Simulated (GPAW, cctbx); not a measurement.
# Bonding in Be3TlN as X-rays see it

Question: by how much does bonding change the X-ray structure factors of Be3TlN, how firmly does DFT give the change, and what does a routine refinement make of it?

The cell comes from substitution in a known structure type and wasn't matched to any measured phase. All numbers below are calculated.

## Step 1: Find the equilibrium geometry

The density hangs on the geometry, so cell and atoms are relaxed first, with the symmetry held. The cutoff is set higher than for the density because stress converges slowly with plane waves.

Settings: GPAW 26.7.0, PBE, 900 eV, 5×5×5 k-points, Fermi–Dirac width 0.1 eV, BFGS to 0.03 eV/Å.

```text
cell
1.0
     3.920000000    0.000000000    0.000000000
     0.000000000    3.920000000    0.000000000
     0.000000000    0.000000000    3.920000000
Tl N Be
1 1 3
Direct
0.000000000 0.000000000 0.000000000
0.500000000 0.500000000 0.500000000
0.500000000 0.000000000 0.500000000
0.500000000 0.500000000 0.000000000
0.000000000 0.500000000 0.500000000
```

```console
$ OMP_NUM_THREADS=1 mpirun -n 4 gpaw python run.py > gpaw.log
```

```text
BFGS:    0      -20.205278        0.761666
BFGS:    1      -20.229275        0.719115
BFGS:    2      -20.407952        0.061995
BFGS:    3      -20.408920        0.006976
cell  3.7851 3.7851 3.7851  90.00 90.00 90.00
volume 54.231 A^3, largest force 0.000 eV/A, largest stress 0.10 GPa
```

After 3 steps the volume has changed by -10.0 % and the energy by -0.204 eV; the largest stress left is 0.10 GPa. It took 17 s on 4 cores of Intel(R) Xeon(R) Platinum 8488C (Sapphire Rapids) (shared host), peak memory 0.81 GiB.

Relaxed structure: Pm-3m (no. 221), a = 3.7851 Å, b = 3.7851 Å, c = 3.7851 Å, α = 90.00°, β = 90.00°, γ = 90.00°.

```
atom  mult.    x    y    z
 Tl1      1    0    0    0
  N1      1  1/2  1/2  1/2
 Be1      3  1/2    0  1/2
```

## Step 2: The all-electron density

X-rays see the whole electron density, so the PAW density is rebuilt with its core regions. Subtracting spherical free atoms from the same code cancels the cores and leaves the deformation density Δρ, the part due to bonding.

Settings: PBE, 550 eV, 6×6×6 k-points, Fermi–Dirac width 0.1 eV; primitive cell of 5 atoms.

```console
$ OMP_NUM_THREADS=1 mpirun -n 4 gpaw python run.py > gpaw.log
```

```text
|iter:   1|       0s |  -22.021355 | +0.10 |       |
|iter:   2|       0s |  -21.394766 | -1.87 | -1.01 |
|iter:   3|       0s |  -20.074285 | -0.98 | -1.07 |
...
|iter:   7|       1s |  -20.074030c| -5.38 | -3.12 |
|iter:   8|       2s |  -20.074035c| -6.94 | -3.90 |
|iter:   9|       2s |  -20.074036c| -7.42c| -4.41c|
```

```text
grid (42, 42, 42)  electrons 100.000  moved by bonding 0.712 e
deformation density beyond 0.5 A of the nuclei: max 0.146, min -0.080 e/A^3
atom        x       y       z   Voronoi charge  moment
Tl1    0.0000  0.0000  0.0000      0.093       0.00
N 2    0.5000  0.5000  0.5000     -0.391       0.00
Be3    0.5000  0.0000  0.5000      0.100       0.00
Be4    0.5000  0.5000  0.0000      0.100       0.00
Be5    0.0000  0.5000  0.5000      0.100       0.00
mean inner potential of superposed free atoms 20.965 V
total magnetic moment 0.000 muB
```

Deformation density in a plane through the shortest contact of the N atom at the origin, in 0.01 e/Å³ (clipped at ±99); x from -1.6 to 3.5 Å, y from 2.4 down to -2.4 Å:

```text
  1  -1  -3  -3   2   4  -2  -3  -1   0   1   1   0  -2  -3   1
  2   0  -3  -3   .   .   1  -4  -1   1   3   2   1  -3  -4   .
  2   0  -3  -4   .   .  -1  -4  -1   1   2   2   0  -3  -4   .
  0  -1  -2  -2   2   4   0  -2  -2  -1   0   0  -1  -2  -2   2
 -4  -3   0   5  11  12   8   2  -2  -4  -4  -4  -3  -1   4  10
  0  -1   6   9  12   .  10   9   2  -1   .   1  -1   5   9  12
  .   3  11  14   .   .   .  13   6   .   .   .   4  10  13   .
  0  -1   6   9  12   .  10   9   2  -1   .   1  -1   5   9  12
 -4  -3   0   5  11  12   8   2  -2  -4  -4  -4  -3  -1   4  10
  0  -1  -2  -2   2   4   0  -2  -2  -1   0   0  -1  -2  -2   2
  2   0  -3  -4   .   .  -1  -4  -1   1   2   2   0  -3  -4   .
  2   0  -3  -3   .   .   1  -4  -1   1   3   2   1  -3  -4   .
  1  -1  -3  -3   2   4  -2  -3  -1   0   1   1   0  -2  -3   1
```

Atoms in or within 0.15 Å of the plane: N (0.0, 0.0), Be (1.9, 0.0), Be (0.0, 1.9), Be (0.0, -1.9) Å. Dots mark points within about 0.45 Å of a nucleus; large values next to them are atomic features.

N gains most (-0.39 e) and Be loses most (+0.10 e), as electronegativity suggests. Such charges fall far short of formal ones, since overlapping free atoms already put density on their neighbours. Along the shortest contact from the N atom at the map's origin, N–Be at 1.89 Å, Δρ is +0.11 e/Å³ at the midpoint and highest, +0.14, 0.54 Å from N (points within 0.5 Å of a nucleus left out): a bond charge, the mark of covalency, pulled towards N. At the midpoints of other shortest contacts it is +0.02 (Tl–Be, 2.68 Å), -0.01 (Be–Be, 2.68 Å) and 0.00 (Tl–N, 3.28 Å) e/Å³. Point values carry grid noise of about 0.01 e/Å³. The run needed 9 iterations, 7.1 s.

## Step 3: From the density to structure factors

The Fourier components of Δρ, added to those of the free atoms, give the static X-ray structure factors; the Mott–Bethe relation turns them into the Fourier components V of the potential that fast electrons feel.

```text
static structure factors of the conventional cell: F in electrons, V (Mott-Bethe) in volts
   h  k  l      d  |F| table  |F| free   |F| DFT   change   |V| free  |V| DFT  change %
   0  1  0  3.7851    65.998    65.985    65.638   -0.347     4.862    5.283      8.7
   0  1  1  2.6765    72.537    72.476    72.659    0.183     6.978    6.867     -1.6
   1  1  1  2.1853    68.108    68.100    67.718   -0.382     7.225    7.379      2.1
   0  2  0  1.8925    72.675    72.634    72.705    0.071     8.285    8.263     -0.3
   0  2  1  1.6927    56.339    56.309    56.227   -0.082     3.316    3.336      0.6
   1  2  1  1.5453    60.580    60.555    60.489   -0.066     4.732    4.745      0.3
   0  2  2  1.3382    63.044    62.991    63.006    0.015     5.602    5.600     -0.0
   1  2  2  1.2617    50.367    50.335    50.452    0.117     2.646    2.630     -0.6
   0  3  0  1.2617    50.367    50.335    50.334   -0.002     2.646    2.646      0.0
   0  3  1  1.1970    53.770    53.756    53.792    0.035     3.662    3.658     -0.1
   1  3  1  1.1413    53.934    53.878    53.957    0.079     3.536    3.527     -0.2
   2  2  2  1.0927    56.990    56.961    56.951   -0.011     4.343    4.344      0.0
   0  3  2  1.0498    46.134    46.107    46.150    0.044     2.226    2.222     -0.2
   1  3  2  1.0116    49.162    49.164    49.167    0.003     3.013    3.013     -0.0
```

The largest X-ray change is -0.38 e on 111, 0.6 % of |F|. For electrons V goes as (Z − F)/g², so a change of F counts against Z − F, which is small at low angle and wherever the atoms' terms cancel: |V| of 010 moves by +8.7 % (4.86 to 5.28 V) against -0.5 % in |F|. The tabulated Hartree–Fock atoms differ from the free DFT atoms by up to 0.06 e, so the choice of reference atom matters too.

## Step 4: The functional ladder

The same geometry is run with other functionals, to see whether the bonding signal is larger than the spread between approximations. Free atoms are LDA for LDA and PBE otherwise. Any other changed setting is in the row's label.

```
   run  ΔF 111 (e)  ΔF 010 (e)  ΔF 011 (e)  q(N) (e)  moved (e)   time
   PBE      -0.382      -0.347      +0.183    -0.391      0.712  7.1 s
   LDA      -0.363      -0.353      +0.184    -0.388      0.706  7.5 s
revPBE      -0.391      -0.345      +0.188    -0.398      0.710  7.7 s
```

At the base's settings ΔF(111) spans -0.391 to -0.363 e, a spread of 7 % of the PBE value; over the three listed reflections the spread is at most 7 %, so sign and size hold across the functionals. Times are from shared hosts.

## Step 5: What a spherical-atom refinement makes of it

Routine crystallography fits spherical atoms. To see the bias, intensities are simulated from tabulated atoms plus the DFT change ΔF, so that bonding alone can misfit (1838 reflections of the full sphere, merged to the counts below, to 0.5 Å, 0.5 % proportional noise plus counting noise, assumed isotropic U as listed, Δρ smeared by the mean U) and refined with cctbx over different ranges.

```csv
range,data,R1,GooF,U Tl1 (true 0.007),U N1 (true 0.0155),U Be1 (true 0.0172),largest shift (Å),"Δρ max, min (e/Å³)"
all data,71,0.0015,1.43,0.0070,0.0157,0.0178,0.0000,"0.25, -0.13"
"low resolution, d > 0.84",21,0.0020,2.28,0.0070,0.0157,0.0176,0.0000,"0.14, -0.09"
"high order, d < 0.75",45,0.0011,0.98,0.0070,0.0156,0.0179,0.0000,"0.12, -0.07"
"occupancies free, d > 0.7",32,0.0014,1.69,0.0070,0.0176,0.0176,0.0000,"0.19, -0.11"
```

With all data GooF is 1.43, so the misfit of spherical atoms stands above the noise; the top residual peak lies 0.60 Å from N and 1.30 Å from Be. No U is off by more than 3 s.u. at low resolution. Symmetry fixes every coordinate, so the shifts are zero by construction. With Tl1 held at 1 and the scale free, the other occupancies refine to N1 1.045(0.014) and Be1 0.996(0.015), on sites that are all full: they absorb part of the misfit, and only ratios to the fixed site mean anything.

## Step 6: Answer

Bonding moves 0.71 e in the primitive cell of Be3TlN and changes the structure factors of the conventional cell in the table above by at most 0.38 e (111, 0.6 %). The shortest bond, N–Be, has Δρ = +0.11 e/Å³ at its midpoint, a covalent bond charge. At the base's settings ΔF(111) spans -0.391 to -0.363 e, a spread of 7 % of the PBE value; over the three listed reflections the spread is at most 7 %, so sign and size hold across the functionals. With all data GooF is 1.43, so the misfit of spherical atoms stands above the noise. Limits: static density, frozen cores, no spin–orbit coupling.

[Outputs are excerpts: Python notices, other lines and further rows are left out; steps that failed or that the build refused (PBEsol, TPSS) are not shown.]

[Logs are printed without paths, hosts, clocks, repeated set-up lines and the standing remarks that a program may print on its own settings, such as how far it seeks lower states.]
